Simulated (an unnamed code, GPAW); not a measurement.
# Ballistic transport through methylbenzenedithiol between two Pt chains, from relaxation to T(E), part 2 of 4

Aim: the conductance of methylbenzenedithiol between two Pt chains after relaxation, and whether geometry, basis or functional moves it most.

GPAW 26.7.0 and the unnamed code; unnamed-code plane waves; relaxation of the junction with the lead ends held; PAW set soft_1 (the session's first sound run).

So far. Step 2 (Relaxing the atoms): The relaxation lowered the energy of the cell by 2.19 eV.

## 3. Plane-wave reference (PBE)

Plane waves give the reference curve, free of the bias of atom-centred orbitals.

This step: unnamed-code plane waves; Landauer transmission by layers, zero bias; PAW set soft_1 (unnamed code).

input.yaml reads:

```yaml
crystal:
  lattice:
    - [16.5735900032, 0.0, 0.0]
    - [0.0, 11.3815422851, 0.0]
    - [0.0, 0.0, 43.9739449346]
  atoms:
    - { symbol: Pt, position: [0.5, 0.5, 0.0272888867] }
    - { symbol: Pt, position: [0.5, 0.5, 0.08186666] }
    - { symbol: Pt, position: [0.5, 0.5, 0.1364444334] }
    - { symbol: Pt, position: [0.5, 0.5, 0.1910222067] }
    - { symbol: Pt, position: [0.5, 0.5, 0.2455999801] }
    - { symbol: Pt, position: [0.5, 0.5, 0.3001777534] }
    - { symbol: Pt, position: [0.5854450843, 0.4611821828, 0.3424048028] }
    - { symbol: Pt, position: [0.5722300038, 0.5011436508, 0.396155914] }
    - { symbol: S, position: [0.6613602585, 0.4634212768, 0.4306230128] }
    - { symbol: C, position: [0.6382196763, 0.4352622481, 0.4685663257] }
    - { symbol: H, position: [0.5165863784, 0.5056991822, 0.4733158707] }
    - { symbol: H, position: [0.7577502848, 0.3598679447, 0.4720129883] }
    - { symbol: C, position: [0.5673999957, 0.4651848302, 0.4850542346] }
    - { symbol: C, position: [0.7031417492, 0.3823993671, 0.4846400645] }
    - { symbol: C, position: [0.5635298761, 0.4440507261, 0.5159791998] }
    - { symbol: C, position: [0.7001395335, 0.3582277427, 0.5154517237] }
    - { symbol: H, position: [0.8206424302, 0.2886276577, 0.5143416264] }
    - { symbol: H, position: [0.5093332962, 0.4680109484, 0.5286266275] }
    - { symbol: C, position: [0.6282275848, 0.3893718684, 0.531907723] }
    - { symbol: C, position: [0.7711702742, 0.3006594055, 0.5306140593] }
    - { symbol: H, position: [0.7550766764, 0.2140708187, 0.5399116333] }
    - { symbol: H, position: [0.7934098393, 0.3534126917, 0.5497995931] }
    - { symbol: S, position: [0.626619684, 0.3448804545, 0.5697955061] }
    - { symbol: Pt, position: [0.5468380074, 0.4201202216, 0.6035174499] }
    - { symbol: Pt, position: [0.5744607096, 0.4290540302, 0.6574351741] }
    - { symbol: Pt, position: [0.5, 0.5, 0.6998222466] }
    - { symbol: Pt, position: [0.5, 0.5, 0.7544000199] }
    - { symbol: Pt, position: [0.5, 0.5, 0.8089777933] }
    - { symbol: Pt, position: [0.5, 0.5, 0.8635555666] }
    - { symbol: Pt, position: [0.5, 0.5, 0.91813334] }
    - { symbol: Pt, position: [0.5, 0.5, 0.9727111133] }
kpoints:
  mp_grid: { grid: [1, 1, 2] }
hamiltonian:
  xc: pbe
  pseudopotentials: { kind: paw, paw: { folder: soft_1 } }
scf:
  occupations: { method: fermi_dirac, width: 0.1 }
output:
  transmission:
    leads: [[0, 1]]
    e_range: [-2, 2]
    de: 0.025
    kmesh: [1, 1]
    reduced_basis: true
  write_potential: true
  write_density: true
  volumetric_format: npy
  elf: true
```

The run is started by

```console
$ dft run input.yaml --threads 4 --pin off --max-ram 8192MiB --backend cpu --events-out ev --progress --plain --runs-dir out
```

Numbers of over 12 decimals in the logs are rounded to 6 here.

The program printed:

```text
Engine: dft, aarch64-unknown-linux-gnu
Pseudopotentials: kind: paw
Pseudopotential: Pt, paw, valence charge 18, recommended cutoff 420 eV (normal), soft_1/Pt.paw
Pseudopotential: S, paw, valence charge 6, recommended cutoff 420 eV (normal), soft_1/S.paw
Pseudopotential: C, paw, valence charge 4, recommended cutoff 420 eV (normal), soft_1/C.paw
Pseudopotential: H, paw, valence charge 1, recommended cutoff 420 eV (normal), soft_1/H.paw
Functional definition: PBE
  parameter kappa = 0.804
  parameter beta = 0.066725
  exchange = pbe_x(kappa = kappa, mu = beta*pi^2/3)
  correlation = pbe_c(beta = beta)
Error: memory limit exceeded: the `transmission` phase of `transmission` needs 10.12 GiB against the run's memory maximum of 8.00 GiB; largest carriers: transmission 7.92 GiB, source scf state 0.99 GiB, source scf tables 0.85 GiB, unmodelled-tail allowance 0.36 GiB; the layers of output.transmission grow with the square of the cell's cross-section: a lower cutoff or a narrower output.transmission.e_range takes less, and so, most of all in a narrow cell, does a wider de; where no e_range is typed, a fill by count is planned with a gap of 40 thermal energies
with nothing else changed it takes a maximum of at least 10.13 GiB, with nothing to spare, and 11.14 GiB leaves up to a tenth: --max-ram 11.14GiB where that set the maximum, else more of the term that did, and with no share typed, where 11.14 GiB is over 0.88 of the host's memory or its container's limit, a share of 0.88 or more that holds the maximum too (--max-ram-frac F), where one does; The budget is ten eleventh [...]
`transmission` follows the SCF: where the deck gives it k-points, a mesh or a band count of its own, those are what to reduce (not on a resume, whose deck is fixed)
```

Wall time 4.8 s (4 threads of Arm Neoverse N1, shared host); peak memory 0.55 GiB.

The input was rejected at the start.

The program's message: “Error: memory limit exceeded: the `transmission` phase of `transmission` needs 10.12 GiB against the run's memory maximum of 8.00 GiB; largest carriers: transmission 7.92 GiB, source scf state 0.99 Gi …”

## 4. Double-zeta polarised basis

Localised orbitals split the wire into layers that couple to their neighbours alone, which is what the Green's function method needs; double zeta with polarisation is the usual level for numbers.

This step: GPAW LCAO, PAW setups; Landauer transmission from Green's functions with principal layers (ASE), zero bias (GPAW 26.7.0).

run.py reads:

```python
import json
import numpy as np
from ase import Atoms
from ase.transport.calculators import TransportCalculator
from gpaw import GPAW, FermiDirac
from gpaw.lcao.tools import get_lcao_hamiltonian
from scipy.linalg import eigh

# The junction with lead layers at both ends, along the third cell vector
device = Atoms(
    ['Pt', 'Pt', 'Pt', 'Pt', 'Pt', 'Pt', 'Pt', 'Pt', 'S', 'C', 'H', 'H', 'C', 'C', 'C', 'C', 'H', 'H', 'C', 'C', 'H', 'H', 'S', 'Pt', 'Pt', 'Pt', 'Pt', 'Pt', 'Pt', 'Pt', 'Pt'],
    positions=[
        [8.28680, 5.69077, 1.20000],
        [8.28680, 5.69077, 3.60000],
        [8.28680, 5.69077, 6.00000],
        [8.28680, 5.69077, 8.40000],
        [8.28680, 5.69077, 10.80000],
        [8.28680, 5.69077, 13.20000],
        [9.70293, 5.24896, 15.05689],
        [9.48391, 5.70379, 17.42054],
        [10.96111, 5.27445, 18.93619],
        [10.57759, 4.95396, 20.60471],
        [8.56169, 5.75564, 20.81357],
        [12.55864, 4.09585, 20.75627],
        [9.40385, 5.29452, 21.32975],
        [11.65358, 4.35229, 21.31154],
        [9.33971, 5.05398, 22.68964],
        [11.60383, 4.07718, 22.66645],
        [13.60099, 3.28503, 22.61763],
        [8.44148, 5.32669, 23.24580],
        [10.41199, 4.43165, 23.39008],
        [12.78106, 3.42197, 23.33319],
        [12.51433, 2.43646, 23.74204],
        [13.14965, 4.02238, 24.17686],
        [10.38534, 3.92527, 25.05616],
        [9.06307, 4.78162, 26.53904],
        [9.52088, 4.88330, 28.91002],
        [8.28680, 5.69077, 30.77394],
        [8.28680, 5.69077, 33.17394],
        [8.28680, 5.69077, 35.57394],
        [8.28680, 5.69077, 37.97394],
        [8.28680, 5.69077, 40.37394],
        [8.28680, 5.69077, 42.77394]],
    cell=[[16.57359, 0.0, 0.0], [0.0, 11.38154, 0.0], [0.0, 0.0, 43.97394]],
    pbc=True)

# One principal layer of the lead: the first 5 atoms of the device
lead = Atoms(
    ['Pt', 'Pt', 'Pt', 'Pt', 'Pt'],
    positions=[
        [8.28680, 5.69077, 1.20000],
        [8.28680, 5.69077, 3.60000],
        [8.28680, 5.69077, 6.00000],
        [8.28680, 5.69077, 8.40000],
        [8.28680, 5.69077, 10.80000]],
    cell=[[16.57359, 0.0, 0.0], [0.0, 11.38154, 0.0], [0.0, 0.0, 12.0]],
    pbc=True)

settings = dict(mode='lcao', basis='dzp', xc='PBE', h=0.2,
                occupations=FermiDirac(0.1), maxiter=250,
                mixer=dict(beta=0.1, nmaxold=8, weight=100.0),
                convergence=dict(density=0.0001))
energies = np.arange(-2, 2 + 1e-9, 0.025)
eta = 0.0001
n1, n2 = 1, 1
# k and -k transmit alike, so half of the mesh across the current serves
mesh = [(i, j) for i in range(n1) for j in range(n2) if (i, j) <= (-i % n1, -j % n2)]
weights = np.array([1 if (i, j) == (-i % n1, -j % n2) else 2 for i, j in mesh]) / (n1 * n2)


def ground_state(atoms, size, txt):
    atoms.calc = GPAW(kpts={'size': size, 'gamma': True}, symmetry={'tolerance': 1e-3}, txt=txt, **settings)
    atoms.get_potential_energy()
    return atoms.calc.get_fermi_level()


def blocks(atoms, fermi, points, nz, cells):
    """H - E_F S and S between cell 0 and the cells above it, at each point across the current."""
    kz = np.arange(nz) / nz
    calc = atoms.calc.fixed_density(kpts=[(*k, z) for k in points for z in kz], symmetry='off', txt=None)
    H, S = get_lcao_hamiltonian(calc)
    H = (H - fermi * S).reshape(len(H), len(points), nz, *S.shape[1:])
    S = S.reshape(H.shape[1:])
    phases = [np.exp(-2j * np.pi * kz * R) / nz for R in cells]
    return [(np.einsum('skzij,z->ksij', H, p), np.einsum('kzij,z->kij', S, p)) for p in phases]


def pair(a, b):
    return np.block([[a, b], [b.T.conj(), a]])


def count_channels(h, s, cells, nk=240):
    """Half the number of times that the lead's bands cross each energy, unfolded to its shortest repeat."""
    b = len(h) // cells
    bands = []
    for k in (np.arange(nk + 1) + 0.5) / nk:
        hk, sk = h[:b, :b].copy(), s[:b, :b].copy()
        for R in range(1, cells):
            phase, block = np.exp(2j * np.pi * k * R), slice(R * b, (R + 1) * b)
            hk += h[:b, block] * phase + (h[:b, block] * phase).T.conj()
            sk += s[:b, block] * phase + (s[:b, block] * phase).T.conj()
        w, u = eigh(sk)
        x = u[:, w > 1e-5] / w[w > 1e-5]**0.5  # drop near-dependent combinations
        bands.append(np.r_[eigh(x.T.conj() @ hk @ x, eigvals_only=True), [1e9] * (w <= 1e-5).sum()])
    below = np.array(bands)[:, :, None] < energies
    return (below[1:] != below[:-1]).sum((0, 1)) / 2


fermi_lead = ground_state(lead, (1, 1, 10), 'lead.txt')
fermi_device = ground_state(device, (1, 1, 2), 'device.txt')
T, channels, eigen, tail, misfit, shifts = [], [], [], 0.0, 0.0, []
for first in range(0, len(mesh), 115):
    points = [(i / n1, j / n2) for i, j in mesh[first:first + 115]]
    (H0k, S0k), (H1k, S1k), (H2k, _) = blocks(lead, fermi_lead, points, 5, range(3))
    [(Hk, Sk)] = blocks(device, fermi_device, points, 2, [0])
    tail = max(tail, abs(H2k).max())
    for H0, S0, H1, S1, H, S in zip(H0k, S0k, H1k, S1k, Hk, Sk):
        n = len(S0)
        # Shift the lead onto the potential of the device's first layer
        shift = ((H[:, 0, 0] - H0[:, 0, 0]) / S0[0, 0]).real.mean()
        shifts.append(shift)
        misfit = max(misfit, abs(H[:, :n, :n] - H0 - shift * S0).max())
        Tk, Ck, Ek = [], [], []
        for s in range(len(H)):
            t = s % len(H0)  # a lead without moments serves both spins
            h1, s1 = pair(H0[t] + shift * S0, H1[t] + shift * S1), pair(S0, S1)
            leads = dict(h1=h1, s1=s1, energies=energies, eta=eta, eta1=eta, eta2=eta)
            calc = TransportCalculator(h=H[s], s=S, eigenchannels=3, **leads)
            Tk.append(calc.get_transmission())
            Ek.append(np.sort(calc.eigenchannels_ne, axis=0)[::-1])
            Ck.append(count_channels(h1, s1, 10))
        T.append(Tk)
        channels.append(Ck)
        eigen.append(Ek)
T, channels = np.array(T), np.array(channels)
mean, open_channels = np.einsum('kse,k->se', T, weights), np.einsum('kse,k->se', channels, weights)

print(f'basis functions: device {len(S)}, principal layer {n}')
print(f'Fermi level: lead {fermi_lead:.4f} eV, device {fermi_device:.4f} eV; lead shifted by {np.mean(shifts):.4f} eV')
print(f'largest coupling past the next layer {tail:.2e} eV, largest misfit of the first layer {misfit:.3f} eV')
print('  E-E_F (eV)   ' + 'T (one spin)  channels')
for e, t, c in zip(energies, mean.T, open_channels.T):
    print(f'{e:10.3f}  ', *[f'{x:11.4e}' for x in t], *[f'{x:9.4f}' for x in c])

kT = 8.617333e-5 * 300
fine = np.linspace(energies[0], energies[-1], 4001)
both = np.exp(np.interp(fine, energies, np.log(np.maximum(mean.sum(0) * 2 / len(mean), 1e-30))))
fermi = lambda mu: 1 / (1 + np.exp(np.clip((fine - mu) / kT, -200, 200)))
slope = fermi(0) * (1 - fermi(0)) / kT
G = np.trapezoid(both * slope, fine) / 2
seebeck = -np.trapezoid(both * slope * fine, fine) / (2 * G * 300) * 1e6
print(f'conductance at 300 K: {G:.5g} G0 a cell; thermopower {seebeck:.4g} uV/K')
bias = [0.1, 0.2, 0.5, 1.0, 1.5, 2.0]
current = [38.74 * np.trapezoid(both * (fermi(V / 2) - fermi(-V / 2)), fine) for V in bias]
for V, I in zip(bias, current):
    print(f'current from the zero-bias T(E) at {V} V: {I:.5g} uA')
zero = abs(energies).argmin()
json.dump(dict(energies=energies.tolist(), T=mean.tolist(), channels=open_channels.tolist(), G=G, seebeck=seebeck,
               bias=bias, current=current, tail=tail, misfit=misfit, shift=np.mean(shifts), n_device=len(S), n_lead=n,
               fermi=[fermi_lead, fermi_device], energy=device.get_potential_energy(),
               moments=device.get_magnetic_moments().tolist(), mesh=mesh, weights=weights.tolist(),
               T_k=T[:, :, zero].tolist(), eigen=np.array(eigen[0]).tolist()), open('result.json', 'w'))
```

The run is started by

```console
$ OMP_NUM_THREADS=1 OPENBLAS_NUM_THREADS=1 python run.py
```

The program printed:

```text
basis functions: device 579, principal layer 135
Fermi level: lead -5.3060 eV, device -4.9241 eV; lead shifted by -0.0204 eV
largest coupling past the next layer 8.09e-06 eV, largest misfit of the first layer 0.114 eV
  E-E_F (eV)   T (one spin)  [channel counts left out]
    -2.000    8.5892e-01
    -1.975    7.3663e-01
    -1.950    4.6701e-01
    -1.925    1.0936e-01
    -1.900    6.9613e-01
    -1.875    9.0695e-01
    -1.850    9.2289e-01
    -1.825    9.0437e-01
    -1.800    8.8013e-01
    -1.775    8.5692e-01
    -1.750    8.3720e-01
    -1.725    8.2329e-01
    -1.700    8.2035e-01
    -1.675    8.4356e-01
    -1.650    9.3475e-01
    -1.625    1.0752e+00
[...]
1.825    2.5916e-03
     1.850    2.5120e-03
     1.875    2.4421e-03
     1.900    2.3811e-03
     1.925    2.3287e-03
     1.950    2.2844e-03
     1.975    2.2480e-03
     2.000    2.2192e-03
conductance at 300 K: 0.56183 G0 a cell; thermopower 33.88 uV/K
current from the zero-bias T(E) at 0.1 V: 4.4355 uA
current from the zero-bias T(E) at 0.2 V: 9.2669 uA
current from the zero-bias T(E) at 0.5 V: 26.241 uA
current from the zero-bias T(E) at 1.0 V: 54.323 uA
current from the zero-bias T(E) at 1.5 V: 72.479 uA
current from the zero-bias T(E) at 2.0 V: 83.158 uA
```

Numbers from this step:

- conductance: 0.5618 G₀
- thermopower: 33.88 μV/K
- largest coupling past the next principal layer: 8.09e-6 eV
- largest misfit of the first principal layer: 0.1144 eV
- shift that aligns the lead: -0.02037 eV
- basis functions of the junction: 579
- basis functions of a principal layer: 135
- transmission at the Fermi level (one spin): 0.5268

One spin. Transmission, zone mean against energy, zero at the Fermi level:

energy (eV), transmission, zone mean and a bar:
```
   -2.000       0.86 ########################
   -1.900       0.70 ###################
   -1.850       0.92 ##########################
   -1.800       0.88 #########################
   -1.700       0.82 #######################
   -1.625       1.08 ##############################
   -1.600       0.95 ###########################
   -1.500       0.52 ###############
   -1.400       0.13 ####
   -1.300       0.02 #
   -1.200       0.10 ###
   -1.100       0.14 ####
   -1.000       0.20 #####
   -0.900       0.43 ############
   -0.800       0.63 ##################
   -0.700       0.72 ####################
   -0.600       0.90 #########################
   -0.500       0.99 ############################
   -0.475       1.00 ############################
   -0.400       0.78 ######################
   -0.300       0.80 ######################
   -0.200       0.95 ##########################
   -0.125       0.99 ############################
   -0.100       0.95 ##########################
    0.000       0.53 ###############
    0.100       0.40 ###########
    0.200       0.52 ##############
    0.300       0.86 ########################
    0.325       0.98 ###########################
    0.400       0.54 ###############
    0.500       0.16 ####
    0.600       0.08 ##
    0.700       0.06 ##
    0.800       0.11 ###
    0.900       0.08 ##
    1.000       0.05 #
    1.100       0.03 #
    1.200       0.02 
    1.300       0.01 
    1.400       0.01 
    1.500       0.01 
    1.600       0.00 
    1.700       0.00 
    1.800       0.00 
    1.900       0.00 
    2.000       0.00
```

Not self-consistent under bias; the bias window is split evenly. The current through one cell, from the zero-bias transmission by bias:

```
bias (V)  current through one cell, from the zero-bias transmission (μA)
   0.100                                                            4.44
   0.200                                                            9.27
   0.500                                                            26.2
   1.000                                                            54.3
   1.500                                                            72.5
   2.000                                                            83.2
```

Transmission of the three most open eigenchannels against energy, zero at the Fermi level:

```
energy (eV)  channel 1  channel 2  channel 3
     -2.000      0.855    0.00372     1.4e-5
     -1.900      0.694    0.00181     1.3e-4
     -1.800      0.872    0.00800     3.6e-5
     -1.700      0.788     0.0322     4.2e-6
     -1.600      0.879     0.0734    0.00165
     -1.500      0.466     0.0566     9.3e-4
     -1.400      0.109     0.0234    0.00145
     -1.300     0.0132    0.00607    0.00200
     -1.200     0.0916    0.00941    0.00301
     -1.100      0.128     0.0108    0.00167
     -1.000      0.188    0.00752    0.00214
     -0.900      0.422    0.00830    0.00135
     -0.800      0.623    0.00786     9.9e-4
     -0.700      0.715    0.00543     8.5e-4
     -0.600      0.896    0.00347     6.4e-4
     -0.500      0.986    0.00342     3.7e-4
     -0.400      0.778    0.00278     1.5e-4
     -0.300      0.801    0.00290     5.6e-5
     -0.200      0.946    0.00121     1.6e-4
     -0.100      0.946     6.0e-4     4.1e-5
      0.000      0.526     3.5e-4     1.1e-5
      0.100      0.401     1.9e-4     3.8e-6
      0.200      0.519     1.1e-4     1.5e-6
      0.300      0.858     6.2e-5     5.7e-7
      0.400      0.537     3.6e-5     2.4e-7
      0.500      0.156     2.1e-5     9.7e-8
      0.600     0.0782     1.1e-5     3.5e-8
      0.700     0.0618     1.6e-6     3.1e-9
      0.800      0.113          0          0
      0.900     0.0772          0          0
      1.000     0.0451          0          0
      1.100     0.0261          0          0
      1.200     0.0158          0          0
      1.300     0.0102    1.0e-12          0
      1.400    0.00702    1.2e-12          0
      1.500    0.00511    1.5e-12          0
      1.600    0.00392    1.7e-12          0
      1.700    0.00317    2.1e-12          0
      1.800    0.00268    2.5e-12          0
      1.900    0.00238    2.9e-12          0
      2.000    0.00222    3.6e-12          0
```

Couplings past the next layer reach 8.1e-6 eV, small enough to drop; the matrix elements of the cell's first layer differ from the bulk lead's by up to 0.11 eV. That layer keeps its own values in the calculation, and only beyond it is the lead taken as perfect. The Fermi levels of lead and junction count from different zeros of potential, one for each periodic cell; with both set to zero, the small remaining shift is what aligns them. Without spin-orbit coupling, which is large for these atoms, channel counts and T are those of the scalar-relativistic bands. By hand: G = 0.5618 × 77.48 μS = 43.5 μS, a resistance of 23.0 kΩ; at 0.1 V a linear junction would pass 4.35 μA, and the integral over the bias window gives 4.44 μA. Mott's formula, S = -(π²/3)(k_B²T/e) d ln T/dE, has the prefactor 7.33 μV/K·eV at 300 K; T = 0.6089 at -0.025 eV and 0.4693 at 0.025 eV give a slope of -5.21 per eV and S = 38.2 μV/K, beside 33.9 μV/K from the thermal integral, which interpolates the same grid.

[end of part 2 of 4]

[Logs are printed without paths, hosts, clocks, repeated set-up lines and the standing remarks that a program may print on its own settings, such as how far it seeks lower states.]

[Hosts, paths, dates, database ids (printed as entryN), source tags and the programs' standing remarks are cut or masked in the printed files.]
